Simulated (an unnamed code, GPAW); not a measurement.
## 1T-TaSeTe monolayer: simulated STM images

What would a tunnelling microscope show on 1T-TaSeTe monolayer?

Method: unnamed-code plane waves; layer without images along its normal, relaxation of atoms and in-plane cell, in the first sound run; inputs show where later runs differ, in GPAW 26.7.0 and the unnamed code.

Report form: the programs' logs are mostly left out.

## Step 1: Set-up

The cell holds 3 atoms: 1 Te, 1 Ta and 1 Se. Cell: a = 3.828 Å, b = 3.828 Å, c = 21.561 Å, α = 90.0°, β = 90.0°, γ = 120.0°. Vacuum lies along c.

## Step 2: Relaxation

Forces are removed first; all later runs use this geometry.

File input.yaml:

```yaml
crystal:
  lattice:
    - [3.827645, 0.0, 0.0]
    - [-1.9138225, 3.3148378067, 0.0]
    - [0.0, 0.0, 21.5605983637]
  atoms:
    - { symbol: Te, position: [0.6666666667, 0.3333333333, 0.4174281181] }
    - { symbol: Ta, position: [0.0, 0.0, 0.5066589698], spin: 1.0 }
    - { symbol: Se, position: [0.3333333333, 0.6666666667, 0.5825718819] }
  periodic: [true, true, false]
magnetization:
  spin_polarized: true
kpoints:
  mp_grid: { grid: [9, 9, 1] }
hamiltonian:
  xc: pbe
scf:
  occupations: { method: fermi_dirac, width: 0.05 }
relax:
  f_tol: 0.01
  max_steps: 90
  cell: {}
```

Command:

```sh
$ dft run input.yaml --threads 4 --pin off --max-ram 8192MiB --backend cpu --events-out ev --progress --plain --runs-dir out
```

Elapsed: 31 s, on 4 threads of AMD EPYC 9R14 (Zen 4), shared host; peak memory 0.91 GiB; 1.9 min of CPU time.

Step by step:

```tsv
step	energy less that of the first step (eV)	largest force component (eV/Å)	volume (Å³)
1	0.0000	1.4967	392.33
2	-0.2522	0.8019	380.63
3	-0.4011	0.1219	359.64
4	-0.4192	0.0817	341.76
5	-0.4223	0.0061	346.84
6*	-0.4211	0.0057	346.84
```

Relaxation steps marked * repeat the geometry before them on a plane-wave basis chosen anew for their cell, so energy and pressure can jump there.

Forces are held to the 6 operations that the run works with; a distortion that breaks them can't arise in this run.

```tsv
cell as run	before	after	change
a (Å)	3.828	3.599	-6.0 %
b (Å)	3.828	3.599	-6.0 %
```

The atoms that moved most (Å, along periodic axes as changes of fractional coordinates times the final cell, across vacuum about the mean position):

```tsv
atom	dx	dy	dz	length
Se3	0.000	0.000	-0.048	0.048
Te1	0.000	0.000	0.037	0.037
Ta2	0.000	0.000	0.011	0.011
```

Final coordinates:

```xyz
3
Lattice="3.5989 0.0000 0.0000 -1.7994 3.1167 0.0000 0.0000 0.0000 30.9212" Properties=species:S:1:pos:R:3
Te    1.7994    1.0389    9.0365
Ta    0.0000    0.0000   10.9349
Se    0.0000    2.0778   12.5130
```

This step gave:

```
free energy         : -22382.9043 eV
smearing term TS    : 0.02243 eV
symmetry operations : 6
```

The relaxation lowered the energy of the cell by 0.421 eV.

## Step 3: Plane waves, PBE

With the geometry fixed, the planar mean of the potential gives the vacuum level on each side.

This step: GPAW, PAW setups; slab in vacuum (GPAW 26.7.0).

The cell differs from the one that the last finished run ended in (c 30.921 → 21.477 Å).

File run.py:

```python
import json
import numpy as np
from ase import Atoms
from ase.dft.stm import STM
from gpaw import GPAW, PW

slab = Atoms(
    ['Te', 'Ta', 'Se'],
    positions=[
        [1.79945, 1.03891, 9.00000],
        [0.00000, -0.00000, 10.89841],
        [0.00000, 2.07782, 12.47654]],
    cell=[[3.59889, 0.0, 0.0], [-1.79945, 3.11673, 0.0], [0.0, 0.0, 21.4765]],
    pbc=[True, True, False],
    magmoms=[0.0, 1.0, 0.0])

slab.calc = GPAW(mode=PW(400), xc='PBE', kpts={'size': (9, 9, 1), 'gamma': True},
                 occupations={'name': 'fermi-dirac', 'width': 0.05}, nbands='140%',
                 convergence={'density': 1e-05}, maxiter=200,
                 poissonsolver={'dipolelayer': 'xy'},
                 symmetry={'tolerance': 1e-3}, txt='slab.txt')
result = {}
energy = slab.get_potential_energy()
fermi = slab.calc.get_fermi_level()
v = slab.calc.get_electrostatic_potential().mean((0, 1)) - fermi
n = slab.calc.get_pseudo_density().mean((0, 1))
L = slab.cell[2, 2]
z = np.arange(len(v)) * L / len(v)
low, high = slab.positions[:, 2].min(), slab.positions[:, 2].max()
below, above = np.interp([low - 6.8, high + 6.8], z, v)
slopes = [np.interp(x, z, np.gradient(v, z)) for x in (low - 6.8, high + 6.8)]
eps = np.array([[slab.calc.get_eigenvalues(k, s) for k in range(len(slab.calc.get_ibz_k_points()))]
                for s in range(slab.calc.get_number_of_spins())]) - fermi
top, bottom = eps[eps < 0].max(), eps[eps > 0].min()
dipole = slab.get_dipole_moment()[2]
print(f'energy {energy:.4f} eV, Fermi level {fermi:.4f} eV, dipole {dipole:.5f} e A')
print(f'potential 6.8 A off the faces, from the Fermi level: lower {below:.4f} eV, upper {above:.4f} eV')
print(f'slope of the potential there: lower {slopes[0]:.5f}, upper {slopes[1]:.5f} eV/A')
print(f'nearest levels on the mesh: {top:.4f} and {bottom:.4f} eV')
print('magnetic moment', round(slab.get_magnetic_moment(), 3))
result.update(energy=energy, fermi=fermi, dipole=dipole, below=below, above=above, slopes=slopes, edges=[top, bottom],
              z=z.tolist(), v=v.tolist(), n=n.tolist(), positions=slab.positions.tolist(),
              forces=slab.get_forces(apply_constraint=False).tolist(), moments=slab.get_magnetic_moments().tolist())

# Images need the states of the whole zone, up to time reversal
slab.calc = slab.calc.fixed_density(symmetry={'point_group': False}, txt='states.txt',
                                    convergence={'bands': 'CBM+0.8'})
stm = STM(slab)
result['stm'] = []
for bias in [-0.5, 0.5]:
    height = high + 3.5
    current = stm.get_averaged_current(bias, height)
    x, y, h = stm.scan(bias, current)
    i, f = divmod(height / L * stm.ldos.shape[2], 1)
    I = abs((1 - f) * stm.ldos[:, :, int(i)] + f * stm.ldos[:, :, int(i) + 1])
    print(f'bias {bias} V: mean current at 3.5 A {current:.4e}, corrugation {np.ptp(h):.4f} A')
    result['stm'].append(dict(bias=bias, current=current, h=(h - high).tolist(), I=I.tolist()))
json.dump(result, open('result.json', 'w'))
```

Command:

```sh
$ OMP_NUM_THREADS=1 OPENBLAS_NUM_THREADS=1 python run.py
```

This step gave:

| Property | Result |
| --- | --- |
| dipole along the normal | -0.02513 e·Å |
| levels nearest the Fermi level on the mesh | -0.005653, 0.06806 eV from the Fermi level |
| upper work function | 4.693 eV |
| lower work function | 4.291 eV |
| corrugation -0.5 | 0.5969 Å |
| corrugation 0.5 | 0.2003 Å |
| sum of the site moments | 0 μB |

Table of electrostatic potential energy of an electron (without an applied field's), less the Fermi level, planar mean by z:

```tsv
z (Å)	electrostatic potential energy of an electron (without an applied field's), less the Fermi level, planar mean (eV)
0.0	4.49
0.5	4.29
1.0	4.29
1.5	4.29
2.0	4.29
2.5	4.29
3.0	4.29
3.5	4.29
4.0	4.29
4.5	4.29
5.0	4.29
5.5	4.29
6.0	4.28
6.5	4.23
7.0	4.06
7.5	3.35
8.0	0.504
8.5	-8.94
9.0	-20.0
9.5	-9.89
10.0	-4.30
10.5	-12.0
11.0	-17.4
11.5	-8.25
12.0	-8.25
12.5	-16.7
13.0	-4.17
13.5	2.60
14.0	4.24
14.5	4.59
15.0	4.67
15.5	4.69
16.0	4.69
16.5	4.69
17.0	4.69
17.5	4.69
18.0	4.69
18.5	4.69
19.0	4.69
19.5	4.69
20.0	4.69
20.5	4.69
21.0	4.69
```

The pseudo valence density, planar mean oscillates, so the rows of the table below give means over windows of 1 Å about each position, cut where the curve ends. Its maxima inside the range that stand out by 2 % of the span (Å: e/Å³): 8.6: 0.275, 9.7: 0.354, 11.0: 1.04, 12.9: 0.332. Its minima: 9.0: 0.106, 9.9: 0.329, 12.5: 0.201.

The pseudo valence density, planar mean by z; means over each step:

z (Å), pseudo valence density, planar mean (e/Å³) and a bar:
```
        5       0.00 
        6       0.00 
        7       0.01 #
        8       0.16 ######
        9       0.21 ########
       10       0.39 ##############
       11       0.80 ##############################
       12       0.38 ##############
       13       0.24 #########
       14       0.03 #
       15       0.00 
       16       0.00
```

Tip height over the top atom over a1 and a2. Sample bias -0.5 V, constant current at the mean current 3.5 Å over the top atom.

Ten even steps from '0' (3.09 Å) to '9' (3.68 Å):
```
013456788887654310
134577888887754311
345778899887754322
457789999987754333
567899999987654444
678899999887655455
788999999887655556
788999998877655567
788899888776666667
788888887766666667
777777777666666667
667776666666666666
555555555666666555
444444555666665554
333334455666655443
111234556666655432
001234567777654321
001345677777654310
```
Columns: a1 from 0 to 0.944; rows upwards: a2 from 0 to 0.944.

Local density of states summed over the bias window over a1 and a2. Sample bias -0.5 V, constant height 3.5 Å over the top atom.

Ten even steps from '0' (0.53 × 1e-5 arbitrary) to '9' (2.00 × 1e-5 arbitrary):
```
001234566665432100
012345677765432100
123457788775432100
234578999875432111
345789999875432222
456799999765432223
467899998764332233
567899987654333334
567788776544333344
566777665443333344
455555544433333344
444444433333333333
333333333333333333
222222223333333222
111112223333332221
000012233444332210
000012334444332100
000123445554432100
```
Columns: a1 from 0 to 0.944; rows upwards: a2 from 0 to 0.944.

Tip height over the top atom over a1 and a2. Sample bias 0.5 V, constant current at the mean current 3.5 Å over the top atom.

Ten even steps from '0' (3.41 Å) to '9' (3.61 Å):
```
001235667766532100
012356778776532100
123567888876532100
235678999876532111
356789999876532112
467899999876432123
567899998765322223
578899988754321234
577888877543211234
567777765432212234
566666654322112234
455555433221112233
333333322111111223
222222221122211222
111111122222222111
000011223333322110
000012334444332100
000123455555432100
```
Columns: a1 from 0 to 0.944; rows upwards: a2 from 0 to 0.944.

Local density of states summed over the bias window over a1 and a2. Sample bias 0.5 V, constant height 3.5 Å over the top atom.

Ten even steps from '_' (2.04 × 1e-5 arbitrary) to '@' (3.17 × 1e-5 arbitrary):
```
______..::--==++++++++==--::..______
____..::--++****##****++--::..______
__..::==++**##%%%%##**++==::..______
..::--++**%%%%@@%%%%**++--::..______
::--++**%%@@@@@@@@%%**++--::........
--==**##%%@@@@@@%%##**==--::......::
--++**%%@@@@@@@@%%**++--::........::
==++##%%%%@@%%%%##++==--::......::--
==++**##%%%%##**++==--::........::--
==++**********++==--::..........::--
--==++++++++==----::............::--
------==------::::..............::::
::::::::::::::....................::
....................................
__________........................__
__________......::::::::::......____
__________..::::--------::::..______
________..::----======----::..______
```
Columns: a1 from 0 to 0.944; rows upwards: a2 from 0 to 0.944.

The potential is flat to 4.3e-5 eV/Å where it is read, so the vacuum is wide enough. The geometry is the other program's minimum; here the largest force on a free atom is 0.046 eV/Å.

(Continued in part 2 of 2.)

[Logs are printed without paths, hosts, clocks, repeated set-up lines and the standing remarks that a program may print on its own settings, such as how far it seeks lower states.]

[Hosts, paths, dates, database ids (printed as entryN), source tags and the programs' standing remarks are cut or masked in the printed files.]
